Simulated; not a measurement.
# Re-W-Re stack of (100) layers: lattice stability ahead of a resistivity run

The plan: relax Re-W-Re stack of (100) layers, check its phonons, and, if the lattice is stable, compute its Eliashberg function and ρ(T).

Program: an electronic-structure code. Level of theory: DFT PBE, scalar-relativistic, plane waves, PAW. Results are calculated unless marked as measured.

Most raw output is cut from this account.

## Step 1: Set-up

The cell holds 3 atoms: 2 Re and 1 W. Its edges and angles: a = 2.815 Å, b = 2.815 Å, c = 14.981 Å, α = 90.0°, β = 90.0°, γ = 90.0°. Vacuum lies along c.

As a file:

```cif
data_structure
_symmetry_space_group_name_H-M 'P 1'
_symmetry_Int_Tables_number 1
_cell_length_a 2.8152
_cell_length_b 2.8152
_cell_length_c 14.9814
_cell_angle_alpha 90.000
_cell_angle_beta 90.000
_cell_angle_gamma 90.000
_cell_volume 118.74
loop_
_atom_site_label
_atom_site_type_symbol
_atom_site_fract_x
_atom_site_fract_y
_atom_site_fract_z
_atom_site_occupancy
Re1 Re 0.00000 0.00000 0.36712 1
W2 W 0.50000 0.50000 0.50000 1
Re3 Re 0.00000 0.00000 0.63288 1
```

## Step 2: Rough relaxation

Large forces or a large pressure at the start call for a first relaxation with loose thresholds.

Input file input.yaml:

```yaml
crystal:
  lattice:
    - [2.81524, 0.0, 0.0]
    - [0.0, 2.81524, 0.0]
    - [0.0, 0.0, 14.98135]
  atoms:
    - { symbol: Re, position: [0.0, 0.0, 0.36712311] }
    - { symbol: W, position: [0.5, 0.5, 0.5] }
    - { symbol: Re, position: [0.0, 0.0, 0.63287689] }
  periodic: [true, true, false]
kpoints:
  mp_grid: { grid: [8, 8, 1] }
hamiltonian:
  xc: pbe
scf:
  occupations: { method: gaussian, width: 0.1 }
output:
  forces: true
  stress: true
  eigenvalues: true
relax:
  adjacent_minimum: "off"
  f_tol: 0.05
  max_steps: 80
  cell: { stress_2d_tol: 0.02 }
```

Started as:

```
$ dft run input.yaml --threads 8 --pin off --max-ram 16384MiB --backend cpu --events-out ev --progress --plain --runs-dir out
```

Elapsed: 7.3 s, on 8 threads of Arm Neoverse V2, shared host; peak memory 0.71 GiB; 51 s of CPU time.

Relaxation path:

```
step  energy less that of the first step (eV)  largest force component (eV/Å)  volume (Å³)
   1                                   0.0000                          0.9259       251.74
   2                                   0.0746                          2.6300       227.41
   3                                  -0.3237                          0.1923       239.52
   4                                  -0.3837                          0.0168       228.39
   5                                  -0.3890                          0.0042       230.95
   6                                  -0.3890                          0.0002       230.90
  7*                                  -0.3862                          0.0002       230.90
```

Relaxation steps marked * repeat the geometry before them on a plane-wave basis chosen anew for their cell, so energy and pressure can jump there. Relaxation step 2 was tried and not accepted.

Forces are held to the 16 operations that the run works with; a distortion that breaks them can't arise in this run.

```
cell as run  before  after  change
      a (Å)   2.815  2.696  -4.2 %
      b (Å)   2.815  2.696  -4.2 %
```

Final coordinates:

```xyz
3
Lattice="2.6962 0.0000 0.0000 0.0000 2.6962 0.0000 0.0000 0.0000 31.7627" Properties=species:S:1:pos:R:3
Re    0.0000    0.0000    5.4972
W     1.3481    1.3481    7.4907
Re    0.0000    0.0000    9.4842
```

This step gave:

* metallic on mesh: yes
* gap on the k-mesh: 0 eV

The relaxation ends with a largest force component of 1.5e-4 eV/Å.

## Step 3: Relaxing cell and atoms

The structure is brought to rest under this functional.

Input file input.yaml:

```yaml
crystal:
  lattice:
    - [2.6961819364, 0.0, 0.0]
    - [0.0, 2.6961819364, 0.0]
    - [0.0, 0.0, 31.762700784]
  atoms:
    - { symbol: Re, position: [0.0, 0.0, 0.1730696654] }
    - { symbol: W, position: [0.5, 0.5, 0.2358324329] }
    - { symbol: Re, position: [0.0, 0.0, 0.2985952003] }
  periodic: [true, true, false]
kpoints:
  mp_grid: { grid: [12, 12, 1] }
hamiltonian:
  xc: pbe
scf:
  occupations: { method: gaussian, width: 0.1 }
output:
  forces: true
  stress: true
  eigenvalues: true
  write_density: true
  write_potential: true
  elf: true
  volumetric_format: npy
relax:
  adjacent_minimum: "off"
  f_tol: 0.005
  max_steps: 80
  cell: { stress_2d_tol: 0.02 }
```

Wall time 8.4 s (8 threads); peak memory 0.77 GiB; 61 s of CPU time.

Step by step:

```
step  energy less that of the first step (eV)  largest force component (eV/Å)  volume (Å³)
   1                                   0.0000                          0.0196       230.90
   2                                  -0.0003                          0.0274       228.99
   3                                  -0.0010                          0.0006       229.88
   4                                  -0.0010                          0.0004       229.94
   5                                  -0.0008                          0.0004       229.94
```

The log counts 1 steps on a newly chosen plane-wave basis, not all of them marked here; energy and pressure can jump at such steps.

```
cell as run  before  after  change
      a (Å)   2.696  2.691  -0.2 %
      b (Å)   2.696  2.691  -0.2 %
```

Final coordinates:

```xyz
3
Lattice="2.6906 0.0000 0.0000 0.0000 2.6906 0.0000 0.0000 0.0000 31.7627" Properties=species:S:1:pos:R:3
Re    0.0000    0.0000    5.4922
W     1.3453    1.3453    7.4907
Re    0.0000    0.0000    9.4892
```

Electrostatic potential energy in the ca plane at fractional y = 0.000, with atoms of Re within 0.2 Å of it. With pseudopotentials it is smooth inside the atoms' cores, unlike the true potential.

Ten even steps from '0' (-69 eV) to '9' (0 eV), each cell a mean:
```
99999999999973000489999730004899999999999999
99999999999986213689999862136899999999999999
99999999999998667899889987678999999999999999
99999999999999888998889998889999999999999999
99999999999998878999889988789999999999999999
99999999999987435799999874357999999999999999
99999999999984001589999840015899999999999999
99999999999972000389999720003799999999999999
```
Columns run along c (16.0 Å, from fractional 0.00 to 0.50 of the cell; values clipped at the 3rd and 97th percentile), rows up along a (2.7 Å). Atoms in or near the plane, at fractional coordinates: Re at (0.17, 0.00), Re at (0.30, 0.00).

Valence density in the ca plane at fractional y = 0.000, with atoms of Re within 0.2 Å of it. It is the smooth field of the valence electrons, not physical close to the nuclei.

Values in e/Å³, 5 rows by 16 columns, each cell a mean:
```
0.0 0.0 0.0 0.0 0.6 5.3 1.4 0.3 0.8 5.3 1.3 0.0 0.0 0.0 0.0 0.0
0.0 0.0 0.0 0.0 0.2 1.2 0.5 0.4 0.4 1.2 0.4 0.0 0.0 0.0 0.0 0.0
0.0 0.0 0.0 0.0 0.2 0.5 0.4 0.4 0.4 0.5 0.2 0.0 0.0 0.0 0.0 0.0
0.0 0.0 0.0 0.0 0.3 2.4 0.8 0.3 0.5 2.4 0.6 0.0 0.0 0.0 0.0 0.0
0.0 0.0 0.0 0.0 0.8 6.2 1.8 0.2 0.9 6.1 1.7 0.0 0.0 0.0 0.0 0.0
```
Columns run along c (16.0 Å, from fractional 0.00 to 0.50 of the cell), rows up along a (2.7 Å). Atoms in or near the plane, at fractional coordinates: Re at (0.17, 0.00), Re at (0.30, 0.00).

ELF in the ca plane at fractional y = 0.000, with atoms of Re within 0.2 Å of it. It is the smooth field of the valence electrons, not physical close to the nuclei.

Ten even steps from '0' (0.00) to '9' (0.71), each cell a mean:
```
00000000001138989645445479897211000000000000
00000000011235898555445558985221000000000000
00000000012344554465445544554432100000000000
00000000013456554555555554556543100000000000
00000000012455544565445544455442100000000000
00000000012235786455446546874321100000000000
00000000001137999545445469996211000000000000
00000000001138859644445478597211000000000000
```
Columns run along c (16.0 Å, from fractional 0.00 to 0.50 of the cell), rows up along a (2.7 Å). Atoms in or near the plane, at fractional coordinates: Re at (0.17, 0.00), Re at (0.30, 0.00).

The relaxation ends with a largest force component of 3.9e-4 eV/Å.

## Step 4: Relaxing tightly for phonons

Phonons are second derivatives about the minimum, so the remaining forces must be small: the thresholds are tightened.

input.yaml, the sections that differ from step 3:

```yaml
crystal:
  lattice:
    - [2.6906042643, 0.0, 0.0]
    - [0.0, 2.6906042643, 0.0]
    - [0.0, 0.0, 31.762700784]
  atoms:
    - { symbol: Re, position: [0.0, 0.0, 0.1729125201] }
    - { symbol: W, position: [0.5, 0.5, 0.2358324329] }
    - { symbol: Re, position: [0.0, 0.0, 0.2987523457] }
  periodic: [true, true, false]
scf:
  occupations: { method: methfessel_paxton, width: 0.2 }
relax:
  adjacent_minimum: "off"
  f_tol: 0.001
  max_steps: 60
  cell: { stress_2d_tol: 0.002 }
# kpoints, hamiltonian, output: as in step 3
```

The job ended after 11 s (8 threads; peak memory 0.78 GiB).

Little changed from the start: no atom moved by 0.005 Å and no cell edge by 0.1 %.

ELF in the ca plane at fractional y = 0.000, with atoms of Re within 0.2 Å of it. It is the smooth field of the valence electrons, not physical close to the nuclei.

Values, 5 rows by 16 columns, each cell a mean:
```
0.00 0.00 0.01 0.07 0.26 0.67 0.43 0.33 0.38 0.66 0.38 0.09 0.02 0.00 0.00 0.00
0.00 0.00 0.01 0.12 0.29 0.43 0.38 0.36 0.39 0.41 0.32 0.15 0.02 0.00 0.00 0.00
0.00 0.00 0.02 0.14 0.38 0.37 0.39 0.36 0.40 0.36 0.40 0.19 0.03 0.00 0.00 0.00
0.00 0.00 0.01 0.10 0.25 0.55 0.40 0.35 0.39 0.54 0.32 0.12 0.02 0.00 0.00 0.00
0.00 0.00 0.01 0.06 0.28 0.60 0.44 0.32 0.38 0.59 0.41 0.08 0.02 0.00 0.00 0.00
```
Columns run along c (16.0 Å, from fractional 0.00 to 0.50 of the cell), rows up along a (2.7 Å). Atoms in or near the plane, at fractional coordinates: Re at (0.17, 0.00), Re at (0.30, 0.00).

Valence density in the ca plane at fractional y = 0.000, with atoms of Re within 0.2 Å of it. It is the smooth field of the valence electrons, not physical close to the nuclei.

Values in e/Å³, 5 rows by 16 columns, each cell a mean:
```
0.0 0.0 0.0 0.0 0.6 5.3 1.4 0.3 0.8 5.3 1.3 0.0 0.0 0.0 0.0 0.0
0.0 0.0 0.0 0.0 0.2 1.2 0.5 0.4 0.4 1.2 0.4 0.0 0.0 0.0 0.0 0.0
0.0 0.0 0.0 0.0 0.2 0.5 0.4 0.4 0.4 0.5 0.2 0.0 0.0 0.0 0.0 0.0
0.0 0.0 0.0 0.0 0.3 2.4 0.8 0.3 0.5 2.4 0.6 0.0 0.0 0.0 0.0 0.0
0.0 0.0 0.0 0.0 0.8 6.2 1.8 0.2 0.9 6.2 1.7 0.0 0.0 0.0 0.0 0.0
```
Columns run along c (16.0 Å, from fractional 0.00 to 0.50 of the cell), rows up along a (2.7 Å). Atoms in or near the plane, at fractional coordinates: Re at (0.17, 0.00), Re at (0.30, 0.00).

Electrostatic potential energy in the ca plane at fractional y = 0.000, with atoms of Re within 0.2 Å of it. With pseudopotentials it is smooth inside the atoms' cores, unlike the true potential.

Values in eV, 5 rows by 16 columns, each cell a mean:
```
  0   0   0  -1 -16 -65 -26  -4 -16 -65 -27  -2   0   0   0   0
  0   0   0  -1  -6 -26 -10  -7  -7 -26  -9  -1   0   0   0   0
  0   0   0   0  -3 -11  -6  -9  -6 -10  -5  -1   0   0   0   0
  0   0   0  -1  -9 -42 -15  -6 -10 -42 -15  -1   0   0   0   0
  0   0   0  -1 -19 -68 -31  -3 -19 -68 -32  -2   0   0   0   0
```
Columns run along c (16.0 Å, from fractional 0.00 to 0.50 of the cell; values clipped at the 3rd and 97th percentile), rows up along a (2.7 Å). Atoms in or near the plane, at fractional coordinates: Re at (0.17, 0.00), Re at (0.30, 0.00).

## Step 5: Lattice stability: q 2×2×1, k 6×6×1

Before any scattering is computed, the phonons show whether the structure is a minimum.

Input file input.yaml:

```yaml
crystal:
  lattice:
    - [2.6917728709, 0.0, 0.0]
    - [0.0, 2.6917728709, 0.0]
    - [0.0, 0.0, 31.762700784]
  atoms:
    - { symbol: Re, position: [0.0, 0.0, 0.172992646] }
    - { symbol: W, position: [0.5, 0.5, 0.2358324329] }
    - { symbol: Re, position: [0.0, 0.0, 0.2986722198] }
  periodic: [true, true, false]
kpoints:
  mp_grid: { grid: [6, 6, 1] }
hamiltonian:
  xc: pbe
scf:
  occupations: { method: methfessel_paxton, width: 0.2 }
output:
  eigenvalues: true
phonons:
  method: dfpt
  qmesh: [2, 2, 1]
  temperatures: { t_max: 1000, t_step: 50 }
  qpath:
    path: [[0.0, 0.0, 0.0], [0.0, 0.5, 0.0], [0.5, 0.5, 0.0], [0.0, 0.0, 0.0]]
    npoints: 10
```

Wall time 35 s (8 threads); peak memory 1 GiB.

Numbers from this step:

* share of imaginary modes in the plain interpolation between solved wavevectors: 0.5009
* highest frequency, solved or plainly interpolated: 232.8 cm⁻¹

Solved on the 2×2×1 mesh alone; all other wavevectors are interpolated. Phonon branches along the path, in cm⁻¹:

```
  point  branch 1  branch 2  branch 3  branch 4  branch 5  branch 6  branch 7  branch 8  branch 9
      Γ         0         0         0        71        71       106       106       122       160
halfway       -95       -52       -51        53        57        66        69       146       169
      X      -140      -103       -72       -51       -46       -34        58       135       220
halfway      -135      -113       -91       -84       -75       -13       112       164       226
      M      -130      -130      -122      -122       -78        48        86       233       233
halfway       -90       -85       -82       -68       -24       -18       131       165       167
      Γ         0         0         0        71        71       106       106       122       160
```

Lowest modes at the softest wavevector of the mesh. The modes at q = (0.500, 0.000, 0.000) (shares of kinetic energy by element, %) (negative means imaginary):

```
mode  frequency (cm⁻¹)  Re %  W %
   1            -139.5   100    0
   2            -102.6   100    0
   3             -72.1    99    1
   4             -51.2   100    0
   5             -45.7    81   19
   6             -33.7     0  100
```

Displacements in mode 1 (-139.5 cm⁻¹), the largest set to 1, in the home cell:
```
Re1 0.00 1.00 0.00
W2  0.00 0.00 0.00
Re3 0.00 1.00 0.00
```

Displacements in mode 2 (-102.6 cm⁻¹), the largest set to 1, in the home cell:
```
Re1  0.00 -1.00  0.00
W2   0.00  0.00  0.00
Re3  0.00  1.00  0.00
```

Among the solved wavevectors the lowest mode, translations apart, is -140 cm⁻¹, imaginary.

## Step 6: Lattice stability: q 3×3×1, k 9×9×1

An imaginary mode on so few k-points may come from the sampling, so the phonons are repeated with another q and k mesh.

Edit input.yaml of step 5 so:

```diff
@@ -11,3 +11,3 @@
 kpoints:
-  mp_grid: { grid: [6, 6, 1] }
+  mp_grid: { grid: [9, 9, 1] }
 hamiltonian:
@@ -20,3 +20,3 @@
   method: dfpt
-  qmesh: [2, 2, 1]
+  qmesh: [3, 3, 1]
   temperatures: { t_max: 1000, t_step: 50 }
```

Run time: 88 s. Hardware: 8 threads; peak memory 1.6 GiB; 11 min of CPU time.

This step gave:

```
share of imaginary modes in the plain interpolation between solved wavevectors : 0.1844
highest frequency, solved or plainly interpolated                              : 228.5 cm⁻¹
```

Solved on the 3×3×1 mesh alone; all other wavevectors are interpolated. The phonon branches at the labelled points (cm⁻¹):

```
  point  branch 1  branch 2  branch 3  branch 4  branch 5  branch 6  branch 7  branch 8  branch 9
      Γ         0         0         0        63        63        91        91       123       152
halfway       -51       -24       -10        47        63        68       137       159       173
      X       -72       -69       -65        37       100       111       139       140       228
halfway       -42        45        50       104       105       112       128       132       205
      M        48        48        85       105       105       110       161       161       166
halfway       -27         6        58        63        65       107       154       159       162
      Γ         0         0         0        63        63        91        91       123       152
```

Lowest modes at the softest wavevector of the mesh. Modes at q = (-0.333, 0.000, 0.000), with each element's share of the kinetic energy (negative means imaginary):

```
mode  frequency (cm⁻¹)  Re %  W %
   1             -62.6    68   32
   2             -53.3   100    0
   3             -27.9    32   68
   4              24.4    40   60
   5              79.7    99    1
   6              80.0   100    0
```

Displacements in mode 1 (-62.6 cm⁻¹), the largest set to 1, in the home cell (x, y, z of the real part, then of the imaginary part):
```
Re1  0.00  0.97  0.00  0.00  0.24  0.00
W2   0.00  0.67  0.00  0.00 -0.70  0.00
Re3  0.00  0.97  0.00  0.00  0.24  0.00
```

Displacements in mode 2 (-53.3 cm⁻¹), the largest set to 1, in the home cell:
```
Re1  0.00  1.00  0.00
W2   0.00  0.00  0.00
Re3  0.00 -1.00  0.00
```

The modes has structure finer than the step of the table below, so its rows give means over 10 cm⁻¹, whole bins alone (the curve runs from -81.1 to 245 cm⁻¹). Peaks (cm⁻¹: height): Re 35.7: 0.0350, 46.0: 0.0354, 64.4: 0.0433, 80.8: 0.0431, 93.1: 0.0423, 103.4: 0.0527, 136.2: 0.0635; W -21.7: 0.0174, 35.7: 0.0213, 68.5: 0.0104, 103.4: 0.0116, 119.8: 0.0119, 158.7: 0.0394, 185.4: 0.0139.

Phonopy on the run's constants, 21x21x1 mesh, Gaussian sigma 2.3 cm⁻¹. Table of modes by wavenumber; means over each step; values in 1/cm⁻¹/cell:

```
wavenumber (cm⁻¹)       Re        W
              -70   0.0127  0.00129
              -60   0.0212  0.00497
              -50   0.0192  0.00375
              -40   0.0180  0.00500
              -30   0.0194  0.00832
              -20   0.0206   0.0127
              -10   0.0130  0.00447
                0  0.00311  0.00132
               10  0.00964  0.00270
               20   0.0138  0.00682
               30   0.0205   0.0139
               40   0.0290   0.0176
               50   0.0301  0.00930
               60   0.0343  0.00658
               70   0.0330   0.0100
               80   0.0316  0.00794
               90   0.0332   0.0102
              100   0.0420   0.0105
              110   0.0419  0.00738
              120   0.0127  0.00818
              130   0.0362   0.0109
              140   0.0476   0.0170
              150   0.0226   0.0217
              160   0.0230   0.0299
              170  0.00298   0.0102
              180  0.00401   0.0114
              190  0.00225   0.0111
              200  0.00136   0.0116
              210   7.2e-4   0.0102
              220   3.8e-4  0.00959
              230   8.6e-5  0.00340
```

No LO-TO term; unit eigenvectors of the mass-weighted matrix. The modes at Γ (shares of kinetic energy by element, %):

```
mode  frequency (cm⁻¹)  symmetry  Re %  W %
   1               0.0   unnamed    67   33
   2               0.0   unnamed    67   33
   3               0.0   unnamed    67   33
   4              63.1        Eg   100    0
   5              63.1        Eg   100    0
   6              90.6        Eu    33   67
   7              90.6        Eu    33   67
   8             123.1       A1g   100    0
   9             151.7       A2u    33   67
```

Displacements in mode 5 (63.1 cm⁻¹), the largest set to 1:
```
Re1 -1.00  0.44  0.00
W2   0.00  0.00  0.00
Re3  1.00 -0.44  0.00
```

Displacements in mode 7 (90.6 cm⁻¹), the largest set to 1:
```
Re1 -0.49  0.03  0.00
W2   1.00 -0.05  0.00
Re3 -0.49  0.03  0.00
```

Among the solved wavevectors the lowest mode, translations apart, is -62.6 cm⁻¹, imaginary.

## Step 7: What came out

```json
{
 "phonon run of the rows without a label of their own": "PBE, q 3×3×1, k 9×9×1",
 "softest mode on the q mesh": "-62.6 cm⁻¹ at q = (-0.333, 0, 0)",
 "highest frequency, solved or plainly interpolated": "228 cm⁻¹"
}
```

**Reading.** The lattice is dynamically unstable at this level: a mode at q = (-0.333, 0, 0) is imaginary, 62.6i cm⁻¹, so no harmonic coupling constant or resistivity is defined for this structure. These meshes are coarse, and single modes of a metal can move by tens of cm⁻¹ with the k mesh. The coarser mesh found an imaginary mode at another wavevector, which this mesh lacks. Spin–orbit coupling, left out here, matters for Re and W. The structure was built by hand as an ordered model, and its stability against other phases was not tested.

[Logs are printed without paths, hosts, clocks, repeated set-up lines and the standing remarks that a program may print on its own settings, such as how far it seeks lower states.]

[Hosts, paths, dates, database ids (printed as entryN), source tags and the programs' standing remarks are cut or masked in the printed files.]
